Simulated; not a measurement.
# Structural relaxation of random alloy of the hcp Ru-Mo line, x = 0.1875 (64 atoms), part 2 of 3

How does random alloy of the hcp Ru-Mo line, x = 0.1875 (64 atoms) relax, and what do bonds, charges and levels look like afterwards?

Kohn-Sham DFT, PBE, PAW (set soft_2), plane waves.

The cell: 52 Ru and 12 Mo. The host structure and its lattice constant were typed by rule, without a check against the phase diagram.

So far. Step 3 (Cell and atoms relaxed): The relaxation changed the energy by -15.5 meV/atom, and atoms moved by 0.047 Å r.m.s., 0.084 Å at most.

## Step 5: Single point at the relaxed geometry

The electronic structure is read at the final geometry, in a run of its own.

Contents of input.yaml:

```yaml
crystal:
  lattice:
    - [10.99606, 0.00384, -0.0049]
    - [-5.49471, 9.51445, -0.0005]
    - [-0.0039, -0.00271, 8.65758]
  atoms:
    - { symbol: Ru, position: [0.99781, 0.00021, 0.99943] }
    - { symbol: Mo, position: [0.08561, 0.16704, 0.2463] }
    - { symbol: Mo, position: [0.99745, 0.00108, 0.50438] }
    - { symbol: Ru, position: [0.08408, 0.16803, 0.75268] }
    [... 54 atom lines left out ...]
    - { symbol: Ru, position: [0.74809, 0.49759, 0.50009] }
    - { symbol: Ru, position: [0.83155, 0.66422, 0.75024] }
    - { symbol: Ru, position: [0.74993, 0.75146, 0.0019] }
    - { symbol: Ru, position: [0.83147, 0.91884, 0.24924] }
    - { symbol: Ru, position: [0.74884, 0.74912, 0.49757] }
    - { symbol: Ru, position: [0.83252, 0.91754, 0.75047] }
kpoints:
  mp_grid: { grid: [2, 2, 2] }
hamiltonian:
  xc: pbe
scf:
  occupations: { method: fermi_dirac, width: 0.1 }
output:
  forces: true
  stress: true
  populations: true
  dos:
    method: { smearing: { sigma: 0.08 } }
    de: 0.05
    projected: { site_lists: { Mo: [Mo], Ru: [Ru] } }
  eigenvalues: true
  write_density: true
  write_potential: true
  volumetric_format: npy
```

Started as:

```
$ dft run input.yaml --threads 6 --pin off --max-ram 102400MiB --backend cuda --events-out ev --progress --plain --runs-dir out
```

Numbers of over 12 decimals in the logs are rounded to 6 here.

The log of the run:

```text
[...]
GPU FFT provider: cuFFT
GPU libraries: cuBLAS 13.8.2, cuFFT 12.4.0, cuSOLVER 12.3.4
Crystal: 64 atoms, lattice volume = 905.951 Å³
Basis set: ecut = 420 eV, 17709 PW (Γ), exchange–correlation on 150×150×120 points (8 copies of the dense FFT grid, shifted against one another)
Bands: 600, of which v1, the nominal top of the filled ones, is band 500 counted from 1 (499 counted from 0)
Symmetry: 1 space group operations
[...]
k-points: 8
[...]
GPU buffer pool allocated for 337500 grid points (all kernels)
[...]
SCF iter   1: F=—  HF=-365165.062454 eV  |F-HF|=—  |Δ(HF+E_count)|=         —  Δρ=9.78e-3  dr2=1.95e0  ethr=1.77e-3  ⟨swp⟩=5.0  Hψ=14555  notcnv=0  defer=1
[...]
SCF iter   8: F=-365165.065503 eV  HF=-365165.065503 eV  |F-HF|=5.88e-9  |Δ(HF+E_count)|=   2.79e-8  Δρ=7.88e-7  dr2=9.26e-9  ethr=1.00e-11  ⟨swp⟩=12.8  Hψ=41797  notcnv=0
SCF 1 converged in 8 iterations: F = -365165.065503 eV  dr2 = 9.26e-9
[...]
SCF converged after 8 iterations
Free energy (F): -365165.065503 eV
[...]
Internal energy: -365162.977137 eV  (E = F + TS)
E sigma→0 (E₀):  -365164.021320 eV
Entropy (-TS):   -2.088366 eV (-32.631 meV/atom)
Fermi energy:    22.471105 eV
[...]
--- Forces (eV/Å), atoms counted from 1 ---
  atom   1  Ru    -0.00398031     0.00444691    -0.00327393
  atom   2  Mo    -0.00492393     0.00311735    -0.00048991
  atom   3  Mo    -0.00034105     0.00435724    -0.00510007
  atom   4  Ru     0.00420818    -0.00155090    -0.00159627
  atom   5  Ru     0.00935792    -0.00151949     0.01067721
  atom   6  Mo    -0.00598841    -0.00507961    -0.00383410
  atom   7  Ru     0.00747841     0.00000938    -0.00345546
  atom   8  Ru     0.00161255     0.00292617    -0.00132956
  atom   9  Ru    -0.00421636     0.00476153    -0.00310869
  atom  10  Ru    -0.00511614     0.00266868     0.00744275
  atom  11  Mo    -0.00435700     0.00233646     0.00359350
  atom  12  Ru     0.00122507    -0.00409271     0.00173646
  atom  13  Mo    -0.00203721    -0.00370485    -0.00046172
  atom  14  Ru    -0.00588423     0.00167992     0.00058841
[...]
atom  63  Ru     0.00201628    -0.00120135     0.00397825
  atom  64  Ru     0.00012845     0.00464939     0.00285294
  max |Σ_I F_I| component: 1.85e-6 eV/Å
--- Stress (GPa, compression-positive) ---
       -0.001284      -0.001127      -0.004334
       -0.001127      -0.003170      -0.001524
       -0.004334      -0.001524       0.030817
  P = ⅓ Tr σ = 0.0088 GPa (0.088 kbar)
--- Band table (eV; the first three rows and the last of 8) ---
[...]
--- Löwdin populations: 64 sites ---
  site symbol       q [e]
     0     Ru     15.9148
     1     Mo     13.8945
     2     Mo     13.8956
[...]
63     Ru     15.9129
  spilling = 0.005453 (of n_electrons = 1000.000000)
```

It took 5.5 s on 1 × NVIDIA H100 80GB HBM3 with 6 threads of AMD EPYC 7R13 (Zen 3), shared host; peak memory 2.4 GiB; 12 s of CPU time.

That memory is the host's; the program planned up to 16.6 GiB on the GPU.

Numbers from this run:

* free energy: -365165.0655 eV
* free energy per atom: -5705.7041 eV/atom
* SCF cycles: 8
* pressure: 0.008788 GPa
* r.m.s. force component: 0.00462 eV/Å
* longest force: 0.0172 eV/Å
* Fermi energy: 22.47 eV
* levels partly filled by over 2 per cent: 193
* spilling of the projection: 0.005453

Löwdin charges by element (they lack the spilled electrons, 0.085 e an atom on average):

| element | coordination | atoms | mean charge (e) | spread | least | most |
| --- | --- | --- | --- | --- | --- | --- |
| Mo | all | 12 | 0.101 | 0.0081 | 0.0844 | 0.114 |
| Ru | all | 52 | 0.0817 | 0.0053 | 0.0697 | 0.0968 |

States in the cell by windows of 1 eV, zero at the Fermi level; the larger projections on atomic orbitals stand beside the total:

| from (eV) | to (eV) | total | Ru d | Mo d | Ru s |
| --- | --- | --- | --- | --- | --- |
| -18 | -8 | 0.0 | 0.0 | 0.0 | 0.0 |
| -8 | -7 | 1.7 | 0.0 | 0.0 | 1.4 |
| -7 | -6 | 5.1 | 0.2 | 0.0 | 4.0 |
| -6 | -5 | 62.5 | 43.1 | 5.6 | 11.5 |
| -5 | -4 | 79.2 | 59.6 | 9.8 | 7.0 |
| -4 | -3 | 87.9 | 69.7 | 11.4 | 4.2 |
| -3 | -2 | 88.6 | 73.7 | 9.1 | 3.4 |
| -2 | -1 | 97.2 | 77.3 | 13.3 | 3.6 |
| -1 | 0 | 67.1 | 49.0 | 12.4 | 2.8 |
| 0 | 1 | 57.1 | 44.4 | 8.8 | 2.0 |
| 1 | 2 | 75.9 | 58.3 | 12.9 | 2.8 |

The stored curve holds about 489 of the 1000 electrons; the rest, give or take the few that broadening carries across the Fermi level, lie in deeper levels below its range.

The levels nearest the highest filled one (over half full), pooled over k-points and spins:

| level less the highest filled one (eV) | occupation |
| --- | --- |
| -0.0121 | 1.07 |
| -0.0105 | 1.07 |
| -0.0075 | 1.05 |
| -0.0074 | 1.05 |
| -9.0e-4 | 1.02 |
| 0 | 1.01 |
| 0.0027 | 1 |
| 0.0057 | 0.985 |
| 0.0082 | 0.972 |
| 0.0167 | 0.93 |
| 0.0183 | 0.922 |
| 0.0213 | 0.907 |

Valence density in the ab plane at fractional z = 0.000, with atoms of Ru and Mo within 0.2 Å of it. It is the smooth field of the valence electrons, not physical close to the nuclei.

Ten even steps from '_' (0.28 × 1e0 e/Å³) to '@' (9.73 × 1e0 e/Å³), each cell a mean:
```
##--______..**%%**::______::##%%**..______--%%%%==..____..++%%
..________..::::..________..--::..________::--::________..::--
______________________________________________________________
__________________..______________..____________..____________
====::________--++++::______..==**==..______::++**--________::
**++::______==%%@@**::____..++@@@@++______::##@@%%--______::++
++--______..**%%##::______::##%%**..______--%%%%==..______--**
..________..::::..________..::::__________::--..__________..::
______________________________________________________________
__________________..______________..__________________________
++++::________--++++::______..==**==..______..==++--________::
@@##::______==%%@@**..____..++@@@@++..____..##@@%%--______--%%
##--______..**%%##::______::##%%**..______--%%%%++..____..++%%
..________..::::..________..--::..________::--::________..::--
______________________________________________________________
__________________________________..____________..____________
++++::________::++==::______..==++==..______..==++--________::
@@##::______==%%@@**..____..++@@@@++______..##@@%%==______--%%
##--______..**%%##::______::##%%++..______--%%%%++..____..++%%
..________..----..________..--::..________::--::________..::--
______________________________________________________________
__..______________..______________..____________..____________
++++::________--**++::______..==++==..______..==++--________::
@@##::______==%%@@**..____..++@@@@++..____..##@@%%==______--%%
```
Columns run along a (11.0 Å), rows up along b (11.0 Å). Atoms in or near the plane, at fractional coordinates: Ru at (0.00, 0.00), Ru at (0.00, 0.25), Ru at (0.00, 0.50), Mo at (0.00, 0.75), Ru at (0.25, 0.00), Ru at (0.25, 0.25), Ru at (0.25, 0.50), Ru at (0.25, 0.75), Ru at (0.50, 0.00), Ru at (0.50, 0.25), Ru at (0.50, 0.50), Ru at (0.50, 0.75), Ru at (0.75, 0.00), Ru at (0.75, 0.25) and more.

Electrostatic potential energy in the ab plane at fractional z = 0.000, with atoms of Ru and Mo within 0.2 Å of it. With pseudopotentials it is smooth inside the atoms' cores, unlike the true potential.

Values in eV, 13 rows by 16 columns, each cell a mean:
```
-26  18   9 -44 -28  17   9 -47 -30  17   8 -48 -29  17   6 -49
 15  16  19  17  17  18  20  16  16  18  19  16  16  18  19  16
-41  -9  19  -9 -52  -9  20 -12 -53  -7  20 -13 -53  -7  19  -8
-39   9  10 -56 -53  10   9 -58 -51  11   8 -58 -49  11   8 -42
 15  21  17   7  16  21  17   8  17  21  17   8  17  21  16   7
-28   1  21   5 -30  -3  21   5 -31  -3  21   6 -27   0  21   4
-65   5  12 -57 -68   3  13 -56 -69   3  11 -58 -68   3   9 -60
  8  22  14  -8   8  22  14  -8   8  21  12 -12   7  21  11 -11
 -6   8  22  16  -6   6  21  15  -8   6  21  15  -7   5  21  15
-73  -2  15 -45 -75  -5  15 -49 -74  -3  15 -47 -75  -5  14 -49
 -8  21  10 -30 -10  20  10 -29  -7  21  11 -28  -9  20   8 -31
  8  14  21  18   7  12  21  19   8  13  21  19   8  13  21  18
-68  -6  18 -30 -70 -10  18 -30 -69  -9  18 -30 -68  -8  17 -32
```
Columns run along a (11.0 Å; values clipped at the 3rd and 97th percentile), rows up along b (11.0 Å). Atoms in or near the plane, at fractional coordinates: Ru at (0.00, 0.00), Ru at (0.00, 0.25), Ru at (0.00, 0.50), Mo at (0.00, 0.75), Ru at (0.25, 0.00), Ru at (0.25, 0.25), Ru at (0.25, 0.50), Ru at (0.25, 0.75), Ru at (0.50, 0.00), Ru at (0.50, 0.25), Ru at (0.50, 0.50), Ru at (0.50, 0.75), Ru at (0.75, 0.00), Ru at (0.75, 0.25) and more.

Mean Löwdin charges: Mo +0.10, Ru +0.08 e (they miss 0.55 % of the electrons, so they add up to more than the cell's charge). Among metals such projection charges depend strongly on the orbitals used and are no measure of ionicity. Within 0.4 eV of the Fermi level the largest share is Ru d (73 % of the projected weight).

A closer look about Ru49, picked at random: 13 atoms, nearest first, numbered in the order of the input, with positions taken from that point.

| atom | x | y | z | distance (Å) | bonds | Löwdin charge (e) |
| --- | --- | --- | --- | --- | --- | --- |
| Ru49 | 0.00 | 0.00 | 0.00 | 0.00 | 12 | 0.09 |
| Ru62 | 1.34 | -0.77 | 2.16 | 2.66 | 12 | 0.08 |
| Ru64 | 1.36 | -0.79 | -2.16 | 2.67 | 12 | 0.09 |
| Ru48 | -1.37 | -0.78 | -2.16 | 2.67 | 12 | 0.09 |
| Ru52 | -0.01 | 1.57 | -2.16 | 2.67 | 12 | 0.08 |
| Ru46 | -1.36 | -0.79 | 2.16 | 2.68 | 12 | 0.08 |
| Ru50 | -0.02 | 1.57 | 2.17 | 2.68 | 12 | 0.10 |
| Ru1 | 2.72 | 0.00 | 0.00 | 2.72 | 12 | 0.09 |
| Ru5 | 1.36 | 2.36 | 0.00 | 2.73 | 12 | 0.08 |
| Ru61 | 1.36 | -2.37 | 0.02 | 2.73 | 12 | 0.08 |
| Ru45 | -1.38 | -2.37 | 0.00 | 2.74 | 12 | 0.08 |
| Ru33 | -2.74 | 0.00 | 0.01 | 2.74 | 12 | 0.09 |
| Ru53 | -1.36 | 2.38 | 0.00 | 2.74 | 12 | 0.09 |

The column of bonds counts only the pairs Ru-Ru within 3.18 Å, Ru-Mo within 3.18 Å, Mo-Mo within 3.18 Å; other neighbours, such as metal atoms beside each other in a compound, aren't counted, and periodic images can show an atom twice.

## Step 6: K-mesh 3×3×3

A denser mesh tests the sampling of the Brillouin zone.

Changes to input.yaml since step 5:

```diff
@@ -8,3 +8,3 @@
 kpoints:
-  mp_grid: { grid: [2, 2, 2] }
+  mp_grid: { grid: [3, 3, 3] }
 hamiltonian:
@@ -22,4 +22 @@
   eigenvalues: true
-  write_density: true
-  write_potential: true
-  volumetric_format: npy
```

The log of the run:

```text
[...]
GPU FFT provider: cuFFT
GPU libraries: cuBLAS 13.8.2, cuFFT 12.4.0, cuSOLVER 12.3.4
Crystal: 64 atoms, lattice volume = 905.951 Å³
Basis set: ecut = 420 eV, 17709 PW (Γ), exchange–correlation on 150×150×120 points (8 copies of the dense FFT grid, shifted against one another)
Bands: 600, of which v1, the nominal top of the filled ones, is band 500 counted from 1 (499 counted from 0)
Symmetry: 1 space group operations
[...]
k-points: 14 of 27 (time reversal used)
[...]
GPU buffer pool allocated for 337500 grid points (all kernels)
[...]
SCF iter   1: F=—  HF=-365165.185437 eV  |F-HF|=—  |Δ(HF+E_count)|=         —  Δρ=1.00e-2  dr2=2.15e0  ethr=1.77e-3  ⟨swp⟩=5.0  Hψ=25083  notcnv=0  defer=1
[...]
SCF iter   7: F=—  HF=-365165.190378 eV  |F-HF|=—  |Δ(HF+E_count)|=   1.64e-7  Δρ=4.65e-6  dr2=3.36e-7  ethr=4.90e-10  ⟨swp⟩=2.1  Hψ=15057  notcnv=0  defer=3
SCF iter   8: F=-365165.190378 eV  HF=-365165.190378 eV  |F-HF|=9.20e-9  |Δ(HF+E_count)|=   3.03e-8  Δρ=8.06e-7  dr2=1.30e-8  ethr=1.00e-11  ⟨swp⟩=6.5  Hψ=23847  notcnv=0
SCF 1 converged in 8 iterations: F = -365165.190378 eV  dr2 = 1.30e-8
[...]
SCF converged after 8 iterations
Free energy (F): -365165.190378 eV
[...]
Internal energy: -365163.293464 eV  (E = F + TS)
E sigma→0 (E₀):  -365164.241921 eV
Entropy (-TS):   -1.896914 eV (-29.639 meV/atom)
Fermi energy:    22.471076 eV
[...]
Σ components = -365165.190378   (vs F -365165.190378, Δ=0.00e0)
--- Forces (eV/Å), atoms counted from 1 ---
  atom   1  Ru    -0.00538366    -0.05898473    -0.01251221
  atom   2  Mo     0.00416229     0.03089296    -0.02676115
  atom   3  Mo     0.01205161     0.00350782     0.02130953
  atom   4  Ru     0.01121954     0.09432001     0.00254748
[...]
atom  64  Ru    -0.00537956     0.00609681    -0.00132857
  max |Σ_I F_I| component: 1.08e-5 eV/Å
--- Stress (GPa, compression-positive) ---
       -0.649118      -0.046197      -0.017835
       -0.046197      -0.764038       0.001954
       -0.017835       0.001954       1.472467
  P = ⅓ Tr σ = 0.0198 GPa (0.198 kbar)
--- Band table (eV; the first three rows and the last of 14) ---
[...]
--- Löwdin populations: 64 sites ---
  site symbol       q [e]
     0     Ru     15.9146
     1     Mo     13.8954
     2     Mo     13.8967
[...]
63     Ru     15.9171
  spilling = 0.005343 (of n_electrons = 1000.000000)
```

Elapsed: 10 s, on 1 × NVIDIA H100 80GB HBM3 with 6 threads; peak memory 2.4 GiB.

That memory is the host's; the program planned up to 25.6 GiB on the GPU.

Geometry and reference: those of the single point at the relaxed geometry.

Forces differ from those of the single point at the relaxed geometry by 41 meV/Å r.m.s.; the energy by -2.0 meV/atom. It took 10 s and 8 cycles; the reference's time can't be set against it, since the two runs asked for unlike analyses.

(Continued in part 3 of 3.)

[Logs are printed without paths, hosts, clocks, repeated set-up lines and the standing remarks that a program may print on its own settings, such as how far it seeks lower states.]

[Hosts, paths, dates, database ids (printed as entryN), source tags and the programs' standing remarks are cut or masked in the printed files.]
